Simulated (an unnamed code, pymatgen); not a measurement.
# Indexing a powder pattern

A single-phase powder gives the lines below with Cu Kα (mean) X-rays, λ = 1.54184 Å. Its formula is SrVS3.

Simulated with pymatgen: kinematic powder X-ray diffraction, neutral independent atoms without anomalous dispersion, Lorentz-polarisation factor of an unpolarised beam without monochromator; no thermal factor. Listed are lines of intensity 1 or more between 0° and 115°.

```csv
2θ (°),d (Å),I
26.940,3.3096,100.0
33.152,2.7023,66.5
38.467,2.3402,96.7
47.589,1.9108,42.0
55.533,1.6548,61.5
62.780,1.4801,17.8
66.225,1.4112,24.7
69.581,1.3511,20.4
76.092,1.2509,19.9
82.424,1.1701,9.7
88.663,1.1032,10.1
91.772,1.0738,11.8
94.887,1.0466,30.0
101.169,0.9979,5.5
107.591,0.9554,27.4
114.252,0.9179,16.0
```

**Task.** Index the lines, give the cell and say what the absences tell of the space group.

Take 1/d² = (2 sin θ/λ)² for each line. The values are whole multiples N of one number, 0.045648 Å⁻², so the metric is cubic with N = h² + k² + l².

| 2θ (°) | 1/d² (Å⁻²) | N | hkl | a = d√N (Å) |
| --- | --- | --- | --- | --- |
| 26.940 | 0.09130 | 2 | 110 | 4.6804 |
| 33.152 | 0.13694 | 3 | 111 | 4.6805 |
| 38.467 | 0.18259 | 4 | 200 | 4.6805 |
| 47.589 | 0.27389 | 6 | 211 | 4.6804 |
| 55.533 | 0.36518 | 8 | 220 | 4.6805 |
| 62.780 | 0.45648 | 10 | 310 | 4.6805 |
| 66.225 | 0.50213 | 11 | 311 | 4.6804 |
| 69.581 | 0.54779 | 12 | 222 | 4.6804 |
| 76.092 | 0.63908 | 14 | 321 | 4.6804 |
| 82.424 | 0.73038 | 16 | 400 | 4.6804 |
| 88.663 | 0.82167 | 18 | 411, 330 | 4.6804 |
| 91.772 | 0.86732 | 19 | 331 | 4.6805 |
| 94.887 | 0.91297 | 20 | 420 | 4.6804 |
| 101.169 | 1.00426 | 22 | 332 | 4.6804 |
| 107.591 | 1.09556 | 24 | 422 | 4.6805 |
| 114.252 | 1.18687 | 26 | 431, 510 | 4.6804 |

Cell: a = 4.6804 Å; volume 102.5 Å³.

In the true structure no condition holds for general hkl: the lattice is primitive. The space group sets no further condition on zones or rows. Absences alone leave P23, Pm-3, P432, P-43m and Pm-3m; intensities must choose among them. The listed lines don't settle it: they also obey conditions that the true group lacks (for one, 0kl: k+l=2n), since the lines that break them are weak, overlapped or out of range. Groups such as Pn-3, Pn-3m, P2_13 and P4_232, each with conditions of its own, can't be excluded from this list.

In the model, 1 formula unit of SrVS3 fills the cell, 20.5 Å³ a site, density 3.80 g/cm³.

Structure used (SrVS₃, Pm-3m (no. 221)):

| site | atom | x | y | z |
| --- | --- | --- | --- | --- |
| 1b | Sr | 1/2 | 1/2 | 1/2 |
| 1a | V | 0 | 0 | 0 |
| 3d | S | 0 | 0 | 1/2 |

A made-up structure: cell and coordinates come from a PBE relaxation of a made-up starting structure.

Run times and hardware (SrVS3), all on 4 threads of Arm Neoverse V2, shared host:

| program | run | level | atoms | k-mesh | cutoff | wall time |
| --- | --- | --- | --- | --- | --- | --- |
| pymatgen | X-ray powder pattern | – | – | – | – | 1.3 s |
| unnamed code | cell relaxation | PBE, spin-polarised | 5 | 6×6×6 | 420 eV | 9.8 s |

[Logs are printed without paths, hosts, clocks, repeated set-up lines and the standing remarks that a program may print on its own settings, such as how far it seeks lower states.]

[A formula made up here can match a known compound.]
